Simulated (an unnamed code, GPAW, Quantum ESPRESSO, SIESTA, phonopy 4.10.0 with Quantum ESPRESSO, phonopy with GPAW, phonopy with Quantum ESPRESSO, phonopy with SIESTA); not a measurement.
## LiCdI3 (Pm-3m): zone-centre modes from displaced atoms

Aim: the zone-centre modes of LiCdI3 (Pm-3m) from the forces on displaced atoms, in more than one program.

Method: DFT LDA, plane waves, GBRV ultrasoft pseudopotentials (first level), in Quantum ESPRESSO 7.5.

The structure was built from a prototype and need not be the compound's stable phase.

## (1) Set-up

Symmetry: Pm-3m, No. 221, cubic system. Conventional cell: a = 6.174 Å, b = 6.174 Å, c = 6.174 Å, α = 90.00°, β = 90.00°, γ = 90.00°. Li has 12 I at 4.37 Å nearest. Nearest to Cd lie 6 I at 3.09 Å. I has 2 Cd at 3.09 Å nearest. Farther neighbours and most contacts between anions are not listed.

## (2) A probe with smearing

A cheap run with smearing and empty bands tells whether the crystal has a gap, which sets the smearing width and the k meshes later on.

This step: DFT LDA, scalar-relativistic, plane waves, PAW; PAW set soft_1 (unnamed code).

The input, input.yaml:

```yaml
crystal:
  lattice:
    - [6.174, 0.0, 0.0]
    - [0.0, 6.174, 0.0]
    - [0.0, 0.0, 6.174]
  atoms:
    - { symbol: Li, position: [0.0, 0.0, 0.0] }
    - { symbol: Cd, position: [0.5, 0.5, 0.5] }
    - { symbol: I, position: [0.5, 0.5, 0.0] }
    - { symbol: I, position: [0.5, 0.0, 0.5] }
    - { symbol: I, position: [0.0, 0.5, 0.5] }
kpoints:
  mp_grid: { grid: [4, 4, 4] }
hamiltonian:
  xc: lda
  pseudopotentials: { kind: paw, paw: { folder: soft_1 }, xc_functional: pbe }
scf:
  occupations: { method: gaussian, width: 0.1 }
output:
  forces: true
  stress: true
  eigenvalues: true
```

Launch:

```bash
dft run input.yaml --threads 4 --pin off --max-ram 9216MiB --backend cpu --events-out ev --progress --plain --runs-dir out
```

Numbers of over 12 decimals in the logs are rounded to 6 here.

Output:

```text
Engine: dft, aarch64-unknown-linux-gnu
Pseudopotentials: kind: paw
Pseudopotential: Li, paw, valence charge 3, recommended cutoff 420 eV (normal), soft_1/Li.paw
Pseudopotential: Cd, paw, valence charge 20, recommended cutoff 420 eV (normal), soft_1/Cd.paw
Pseudopotential: I, paw, valence charge 17, recommended cutoff 420 eV (normal), soft_1/I.paw
Functional definition: SPW92
  exchange = slater_x
  correlation = pw_c
Crystal: 5 atoms, lattice volume = 235.342 Å³
Basis set: ecut = 420 eV, 4625 PW (Γ)
Bands: 45, of which v1, the nominal top of the filled ones, is band 37 counted from 1 (36 counted from 0)
Symmetry: 48 space group operations
Space group: Pm-3m (ITA 221), of the structure as read, at distance tolerance 6.2e-5 Å
k-points: 10 of 64
Non-local potential: Li, projectors of the file, l = 0: 3, l = 1: 2, l = 2: 1
Non-local potential: Cd, projectors of the file, l = 0: 3, l = 1: 2, l = 2: 2, l = 3: 1
[...]
--- Forces (eV/Å), atoms counted from 1 ---
  atom   1  Li    -0.00000000    -0.00000000     0.00000000
  atom   2  Cd     0.00000000    -0.00000000    -0.00000000
  atom   3  I      0.00000000    -0.00000000     0.00000000
  atom   4  I     -0.00000000    -0.00000000     0.00000000
  atom   5  I      0.00000000    -0.00000000     0.00000000
  max |Σ_I F_I| component: 1.34e-28 eV/Å
--- Stress (GPa, compression-positive) ---
       -3.310975       0.000000       0.000000
        0.000000      -3.310975       0.000000
        0.000000       0.000000      -3.310975
  P = ⅓ Tr σ = -3.3110 GPa (-33.110 kbar)
--- Band table (eV; the first three rows and the last of 10) ---
  k-point 0: bands = [... 33 lower, 1.5788, 1.5788, 1.7293, 1.7293, 1.7293, 4.5085, 7.8874, 7.8874, ... 1 higher]
  k-point 1: bands = [... 33 lower, 1.4721, 1.5053, 1.6886, 1.6886, 2.9481, 4.9758, 7.0078, 7.6360, ... 1 higher]
  k-point 2: bands = [... 33 lower, 1.3139, 1.4358, 1.6867, 1.6867, 4.2468, 5.6746, 6.1444, 7.4320, ... 1 higher]
  k-point 9: bands = [... 33 lower, 1.9112, 2.1853, 2.1853, 2.1853, 4.9411, 6.2076, 6.2076, 6.2076, ... 1 higher]
[key lines of the parts left out:]
SCF converged after 10 iterations
Free energy (F): -30389.159187 eV
Fermi energy:    2.279079 eV
```

Run time: 2.5 s. Hardware: 4 threads of Arm Neoverse V1, shared host; peak memory 0.55 GiB; 7.8 s of CPU time.

Worked out from the results:

```
pressure          : -3.311 GPa
volume per atom   : 47.07 Å³
gap on the k-mesh : 0 eV
```

No gap opens on this mesh, so smearing is kept; the start stands at -3.3 GPa.

## (3) Relaxing the cell, Quantum ESPRESSO LDA

A level has its own equilibrium cell, which is sought here; levels that aren't relaxed below take the first one's cell. Plane waves with GBRV ultrasoft potentials: the basis doesn't move with the atoms and converges with the cutoff.

This step: DFT LDA, plane waves, GBRV ultrasoft pseudopotentials (Quantum ESPRESSO 7.5).

The input, relax.py:

```python
import os
import numpy as np
from ase.io import read, write
from ase.calculators.espresso import Espresso, EspressoProfile
from ase.constraints import FixSymmetry
from ase.optimize import BFGS
from ase.filters import FrechetCellFilter

def calculator(label):
    return Espresso(profile=EspressoProfile(command='mpirun -n 4 pw.x -nk 4', pseudo_dir=os.path.abspath('pseudo')), directory=label,
                    pseudopotentials={'Li': 'Li.upf', 'Cd': 'Cd.upf', 'I': 'I.upf'}, kpts=(6, 6, 6),
                    input_data=dict(ecutwfc=61.0, ecutrho=366.0, occupations='smearing', smearing='fd', degauss=0.00735, conv_thr=1e-10,
                                    mixing_beta=0.7, electron_maxstep=200, tprnfor=True, tstress=True))

atoms = read('POSCAR')
atoms.set_constraint(FixSymmetry(atoms, symprec=1e-3))
atoms.calc = calculator('relax')
opt = BFGS(FrechetCellFilter(atoms), trajectory='relax.traj')
if not opt.run(fmax=0.002, steps=80):
    raise RuntimeError('relaxation not converged')
print('cell', atoms.cell.cellpar().round(4), 'volume per atom', round(atoms.get_volume() / len(atoms), 4))
```

The input, POSCAR:

```
Li Cd I 
 1.0000000000000000
     6.1740000000000004    0.0000000000000000    0.0000000000000000
     0.0000000000000000    6.1740000000000004    0.0000000000000000
     0.0000000000000000    0.0000000000000000    6.1740000000000004
 Li  Cd  I  
   1   1   3
Direct
  0.0000000000000000  0.0000000000000000  0.0000000000000000
  0.4999999999999999  0.4999999999999999  0.4999999999999999
  0.4999999999999999  0.4999999999999999  0.0000000000000000
  0.4999999999999999  0.0000000000000000  0.4999999999999999
  0.0000000000000000  0.4999999999999999  0.4999999999999999
```

Launch:

```bash
python relax.py
```

Output:

```text
[clock times left out]
Step          Energy          fmax
BFGS:    0    -4395.025704        0.999030
BFGS:    1    -4395.066081        0.972601
BFGS:    2    -4395.493304        0.499734
BFGS:    3    -4395.571387        0.199367
BFGS:    4    -4395.592754        0.026403
BFGS:    5    -4395.592222        0.000591
cell [ 5.7406  5.7406  5.7406 90.     90.     90.    ] volume per atom 37.8359
```

The steps of the relaxation:

```csv
step,energy less that of the first step (eV),volume (Å³)
1,0.0000,235.34
2,-0.0404,233.34
3,-0.4676,206.95
4,-0.5457,183.55
5,-0.5671,189.94
6,-0.5665,189.18
```

```csv
"conventional cell, symmetrised",before,after,change
a (Å),6.174,5.741,-7.0 %
b (Å),6.174,5.741,-7.0 %
c (Å),6.174,5.741,-7.0 %
volume (Å³/atom),47.07,37.84,-19.6 %
```

Final coordinates:

```xyz
5
Lattice="5.7406 0.0000 0.0000 0.0000 5.7406 0.0000 0.0000 0.0000 5.7406" Properties=species:S:1:pos:R:3 pbc="T T T"
Li    0.0000    0.0000    0.0000
Cd    2.8703    2.8703    2.8703
I     2.8703    2.8703    0.0000
I     2.8703    0.0000    2.8703
I     0.0000    2.8703    2.8703
```

Worked out from the results:

* volume per atom: 37.84 Å³

The cutoff is raised for this step, since the stress converges more slowly than the forces and a low one would shrink the cell.

## (4) Displaced cells, Quantum ESPRESSO LDA (own cell)

At the zone centre all cells move alike, so single atoms of the unit cell are moved, by 0.02 Å along the few directions that symmetry leaves unlike.

The input, forces.py:

```python
import os
import numpy as np
from ase.io import read, write
from ase.calculators.espresso import Espresso, EspressoProfile
from glob import glob

def calculator(label):
    return Espresso(profile=EspressoProfile(command='mpirun -n 4 pw.x -nk 4', pseudo_dir=os.path.abspath('pseudo')), directory=label,
                    pseudopotentials={'Li': 'Li.upf', 'Cd': 'Cd.upf', 'I': 'I.upf'}, kpts=(6, 6, 6),
                    input_data=dict(ecutwfc=45.0, ecutrho=270.0, occupations='smearing', smearing='fd', degauss=0.00735, conv_thr=1e-10,
                                    mixing_beta=0.7, electron_maxstep=200, tprnfor=True, tstress=False))

forces = []
for name in sorted(glob('POSCAR-*')):
    atoms = read(name, format='vasp')
    atoms.calc = calculator(name.replace('POSCAR', 'disp'))
    forces.append(atoms.get_forces())
    print(name, 'energy', round(atoms.get_potential_energy(), 6), 'eV  largest force', round(float(abs(forces[-1]).max()), 5), 'eV/A', flush=True)
np.save('forces.npy', np.array(forces))
```

The input, POSCAR:

```
Li Cd I 
 1.0000000000000000
     5.7406104999999990    0.0000000000000000    0.0000000000000000
     0.0000000000000000    5.7406104999999990    0.0000000000000000
     0.0000000000000000    0.0000000000000000    5.7406104999999990
 Li  Cd  I  
   1   1   3
Direct
  0.0000000000000000  0.0000000000000000  0.0000000000000000
  0.5000000000000000  0.5000000000000000  0.5000000000000000
  0.5000000000000000  0.5000000000000000  0.0000000000000000
  0.5000000000000000  0.0000000000000000  0.5000000000000000
  0.0000000000000000  0.5000000000000000  0.5000000000000000
```

The input, displace.py:

```python
import phonopy
from phonopy.interface.calculator import read_crystal_structure, write_supercells_with_displacements

cell, info = read_crystal_structure('POSCAR', interface_mode='vasp')
ph = phonopy.Phonopy(cell, supercell_matrix=[1, 1, 1], primitive_matrix='P')
ph.generate_displacements(distance=0.02)
write_supercells_with_displacements('vasp', ph.supercell, ph.supercells_with_displacements)
ph.save('phonopy_disp.yaml')
print(len(ph.supercells_with_displacements), 'displaced supercells of', len(ph.supercell), 'atoms')
```

Launch:

```bash
python displace.py
python forces.py
```

Output:

```text
POSCAR-001 energy -4395.522886 eV  largest force 0.01373 eV/A
POSCAR-002 energy -4395.522147 eV  largest force 0.08159 eV/A
POSCAR-003 energy -4395.522142 eV  largest force 0.08529 eV/A
```

The largest force components lie between 0.014 and 0.085 eV/Å. The forces are taken at 45 Ry, well under the cutoff of the relaxation, so they carry a larger basis error.

## (5) Force constants by phonopy, Quantum ESPRESSO LDA (own cell)

Forces over shifts give the constants, symmetry fills in the rest, and the drift of the forces is removed so that the acoustic modes vanish at Γ.

The input, phonons.py:

```python
import numpy as np
import phonopy

ph = phonopy.load('phonopy_disp.yaml', produce_fc=False, is_nac=False)
f = np.load('forces.npy')
ph.forces = f - f.mean(axis=1, keepdims=True)
ph.produce_force_constants()
ph.symmetrize_force_constants()
ph.run_qpoints([[0, 0, 0]])
print('THz', np.round(ph.qpoints.frequencies[0], 3))
ph.set_irreps([0, 0, 0], degeneracy_tolerance=0.05)
ph.show_irreps()
```

Launch:

```bash
python phonons.py
```

Output:

```text
THz [-5.011 -5.011 -5.011 -0.98  -0.98  -0.98  -0.     0.     0.     0.555
  0.555  0.555  4.274  4.274  4.274]

-------------------------------
  Irreducible representations
-------------------------------
q-point: [0. 0. 0.]
Point group: m-3m
Point group at q-point: m-3m

Original rotation matrices:

     1         2         3         4         5         6
 --------  --------  --------  --------  --------  --------
  1  0  0  -1  0  0   0 -1  0   0  1  0  -1  0  0   1  0  0
  0  1  0   0 -1  0   1  0  0  -1  0  0   0 -1  0   0  1  0
  0  0  1   0  0 -1   0  0  1   0  0 -1   0  0  1   0  0 -1

     7         8         9        10        11        12
 --------  --------  --------  --------  --------  --------
  0  1  0   0 -1  0   1  0  0  -1  0  0   0 -1  0   0  1  0
 -1  0  0   1  0  0   0 -1  0   0  1  0  -1  0  0   1  0  0
  0  0  1   0  0 -1   0  0 -1   0  0  1   0  0 -1   0  0  1

    13        14        15        16        17        18
 --------  --------  --------  --------  --------  --------
 -1  0  0   1  0  0   0  1  0   0 -1  0   0  0  1   0  0 -1
  0  1  0   0 -1  0   1  0  0  -1  0  0   1  0  0  -1  0  0
  0  0 -1   0  0  1   0  0 -1   0  0  1   0  1  0   0 -1  0

    19        20        21        22        23        24
 --------  --------  --------  --------  --------  --------
  0  0  1   0  0 -1   0  0  1   0  0 -1   0  0  1   0  0 -1
  0 -1  0   0  1  0  -1  0  0   1  0  0   0  1  0   0 -1  0
  1  0  0  -1  0  0   0 -1  0   0  1  0  -1  0  0   1  0  0

    25        26        27        28        29        30
 --------  --------  --------  --------  --------  --------
  0  0 -1   0  0  1   0  0 -1   0  0  1   0  0 -1   0  0  1
  1  0  0  -1  0  0   0 -1  0   0  1  0  -1  0  0   1  0  0
  0 -1  0   0  1  0  -1  0  0   1  0  0   0  1  0   0 -1  0

    31        32        33        34        35        36
 --------  --------  --------  --------  --------  --------
  0  0 -1   0  0  1   0  1  0   0 -1  0   1  0  0  -1  0  0
[...]
37        38        39        40        41        42
 --------  --------  --------  --------  --------  --------
[...]
43        44        45        46        47        48
 --------  --------  --------  --------  --------  --------
[...]
Transformation matrix:

 1.000  0.000  0.000
 0.000  1.000  0.000
 0.000  0.000  1.000

Rotation matrices after transformation matrix:

     E         i        C4        S4       C4^2       sgh
 --------  --------  --------  --------  --------  --------
[...]
C4        S4       C4^2       sgh       C2        sgd
 --------  --------  --------  --------  --------  --------
[...]
C4^2       sgh       C2        sgd       C3        S6
 --------  --------  --------  --------  --------  --------
[...]
C2        sgd       C3        S6        C4        S4
 --------  --------  --------  --------  --------  --------
[...]
C3        S6        C2        sgd       C3        S6
 --------  --------  --------  --------  --------  --------
[...]
C4        S4        C3        S6        C4        S4
 --------  --------  --------  --------  --------  --------
[...]
0  1  0   0 -1  0   0  0  1   0  0 -1   0  0  1   0  0 -1
  1  0  0  -1  0  0   1  0  0  -1  0  0   0 -1  0   0  1  0

    C3        S6        C2        sgd       C3        S6
 --------  --------  --------  --------  --------  --------
  0 -1  0   0  1  0  -1  0  0   1  0  0   0 -1  0   0  1  0
  0  0  1   0  0 -1   0  0  1   0  0 -1   0  0 -1   0  0  1
 -1  0  0   1  0  0   0  1  0   0 -1  0   1  0  0  -1  0  0

    C2        sgd       C3        S6        C4        S4
 --------  --------  --------  --------  --------  --------
 -1  0  0   1  0  0   0  1  0   0 -1  0   1  0  0  -1  0  0
  0  0 -1   0  0  1   0  0 -1   0  0  1   0  0 -1   0  0  1
  0 -1  0   0  1  0  -1  0  0   1  0  0   0  1  0   0 -1  0

Character table:

  1 (  -5.011): T1u
    ( 3,   0.0) ( 3, 180.0) ( 1,   0.0) ( 1, 180.0) ( 1, 180.0) ( 1,   0.0)
    ( 1,   0.0) ( 1, 180.0) ( 1, 180.0) ( 1,   0.0) ( 1, 180.0) ( 1,   0.0)
    ( 1, 180.0) ( 1,   0.0) ( 1, 180.0) ( 1,   0.0) ( 0,   0.0) ( 0,   0.0)
    ( 1, 180.0) ( 1,   0.0) ( 0,   0.0) ( 0,   0.0) ( 1,   0.0) ( 1, 180.0)
    ( 0,   0.0) ( 0,   0.0) ( 1, 180.0) ( 1,   0.0) ( 0,   0.0) ( 0,   0.0)
    ( 1,   0.0) ( 1, 180.0) ( 0,   0.0) ( 0,   0.0) ( 1,   0.0) ( 1, 180.0)
    ( 0,   0.0) ( 0,   0.0) ( 1, 180.0) ( 1,   0.0) ( 0,   0.0) ( 0,   0.0)
    ( 1, 180.0) ( 1,   0.0) ( 0,   0.0) ( 0,   0.0) ( 1,   0.0) ( 1, 180.0)

  4 (  -0.980): T2u
    ( 3,   0.0) ( 3, 180.0) ( 1, 180.0) ( 1,   0.0) ( 1, 180.0) ( 1,   0.0)
    ( 1, 180.0) ( 1,   0.0) ( 1, 180.0) ( 1,   0.0) ( 1,   0.0) ( 1, 180.0)
    ( 1, 180.0) ( 1,   0.0) ( 1,   0.0) ( 1, 180.0) ( 0,   0.0) ( 0,   0.0)
    ( 1,   0.0) ( 1, 180.0) ( 0,   0.0) ( 0,   0.0) ( 1, 180.0) ( 1,   0.0)
    ( 0,   0.0) ( 0,   0.0) ( 1,   0.0) ( 1, 180.0) ( 0,   0.0) ( 0,   0.0)
    ( 1, 180.0) ( 1,   0.0) ( 0,   0.0) ( 0,   0.0) ( 1, 180.0) ( 1,   0.0)
    ( 0,   0.0) ( 0,   0.0) ( 1,   0.0) ( 1, 180.0) ( 0,   0.0) ( 0,   0.0)
    ( 1,   0.0) ( 1, 180.0) ( 0,   0.0) ( 0,   0.0) ( 1, 180.0) ( 1,   0.0)

  7 (  -0.000): T1u
[...]
10 (   0.555): T1u
[...]
13 (   4.274): T1u
    ( 3,   0.0) ( 3, 180.0) ( 1,   0.0) ( 1, 180.0) ( 1, 180.0) ( 1,   0.0)
    ( 1,   0.0) ( 1, 180.0) ( 1, 180.0) ( 1,   0.0) ( 1, 180.0) ( 1,   0.0)
    ( 1, 180.0) ( 1,   0.0) ( 1, 180.0) ( 1,   0.0) ( 0,   0.0) ( 0,   0.0)
    ( 1, 180.0) ( 1,   0.0) ( 0,   0.0) ( 0,   0.0) ( 1,   0.0) ( 1, 180.0)
    ( 0,   0.0) ( 0,   0.0) ( 1, 180.0) ( 1,   0.0) ( 0,   0.0) ( 0,   0.0)
    ( 1,   0.0) ( 1, 180.0) ( 0,   0.0) ( 0,   0.0) ( 1,   0.0) ( 1, 180.0)
    ( 0,   0.0) ( 0,   0.0) ( 1, 180.0) ( 1,   0.0) ( 0,   0.0) ( 0,   0.0)
    ( 1, 180.0) ( 1,   0.0) ( 0,   0.0) ( 0,   0.0) ( 1,   0.0) ( 1, 180.0)
```

Numbers from this step:

* highest optical zone-centre mode (no LO-TO term): 142.6 cm⁻¹
* lowest optical zone-centre mode: -167.2 cm⁻¹

No LO-TO term; unit eigenvectors of the mass-weighted matrix. The modes at Γ (shares of kinetic energy by element, %) (negative means imaginary):

| mode | frequency (cm⁻¹) | symmetry | Li % | Cd % | I % |
| --- | --- | --- | --- | --- | --- |
| 1 | -167.2 | T1u | 96 | 0 | 3 |
| 2 | -167.2 | T1u | 96 | 0 | 3 |
| 3 | -167.2 | T1u | 96 | 0 | 3 |
| 4 | -32.7 | T2u | 0 | 0 | 100 |
| 5 | -32.7 | T2u | 0 | 0 | 100 |
| 6 | -32.7 | T2u | 0 | 0 | 100 |
| 7 | 0.0 | T1u | 1 | 22 | 76 |
| 8 | 0.0 | T1u | 1 | 22 | 76 |
| 9 | 0.0 | T1u | 1 | 22 | 76 |
| 10 | 18.5 | T1u | 2 | 44 | 54 |
| 11 | 18.5 | T1u | 2 | 44 | 54 |
| 12 | 18.5 | T1u | 2 | 44 | 54 |
| 13 | 142.6 | T1u | 0 | 34 | 66 |
| 14 | 142.6 | T1u | 0 | 34 | 66 |
| 15 | 142.6 | T1u | 0 | 34 | 66 |

Displacements in mode 3 (-167.2 cm⁻¹), the largest set to 1:
```
Li1  1.00  0.00  0.00
Cd2  0.01  0.00  0.00
I3  -0.03  0.00  0.00
I4  -0.03  0.00  0.00
I5   0.00  0.00  0.00
```

Displacements in mode 5 (-32.7 cm⁻¹), the largest set to 1:
```
Li1  0.00  0.00  0.00
Cd2  0.00  0.00  0.00
I3   0.03 -0.12  0.00
I4  -0.03  0.00 -1.00
I5   0.00  0.12  1.00
```

The lowest optical mode at Γ is imaginary, 167i cm⁻¹.

## (6) Forces on displaced atoms, GPAW LDA

Plane waves don't move with the atoms and converge with the cutoff; the PAW setups add fixed atomic parts.

This step: DFT LDA, scalar-relativistic, plane waves, GPAW PAW setups (GPAW 26.7.0).

The input, forces.py:

```python
import os
import numpy as np
from ase.io import read, write
from gpaw import GPAW, PW, FermiDirac
from glob import glob
from ase.parallel import parprint, world

def calculator(label):
    return GPAW(mode=PW(650), xc='LDA', kpts={'size': (6, 6, 6), 'gamma': True}, occupations=FermiDirac(0.1),
                convergence={'forces': 1e-4, 'density': 1e-7}, maxiter=200, txt=label + '.txt')

forces = []
for name in sorted(glob('POSCAR-*')):
    atoms = read(name, format='vasp')
    atoms.calc = calculator(name.replace('POSCAR', 'disp'))
    forces.append(atoms.get_forces())
    parprint(name, 'energy', round(atoms.get_potential_energy(), 6), 'eV  largest force', round(float(abs(forces[-1]).max()), 5), 'eV/A', flush=True)
if world.rank == 0:
    np.save('forces.npy', np.array(forces))
```

POSCAR is that of step 4.

displace.py is that of step 4.

Launch:

```bash
python displace.py
mpirun -n 4 gpaw python forces.py
```

Output:

```text
POSCAR-001 energy -12.104015 eV  largest force 0.01381 eV/A
POSCAR-002 energy -12.103329 eV  largest force 0.07988 eV/A
POSCAR-003 energy -12.103325 eV  largest force 0.08405 eV/A
```

Worked out from the results:

* net force left over, by displaced cell: 0, 0, 0 eV/Å

The largest force components lie between 0.014 and 0.084 eV/Å.

(Part 1 of 2 ends here.)

[Host names and launcher messages were left out of these logs when they were recorded.]

[Logs are printed without paths, hosts, clocks, repeated set-up lines and the standing remarks that a program may print on its own settings, such as how far it seeks lower states.]

[Hosts, paths, dates, database ids (printed as entryN), source tags and the programs' standing remarks are cut or masked in the printed files.]
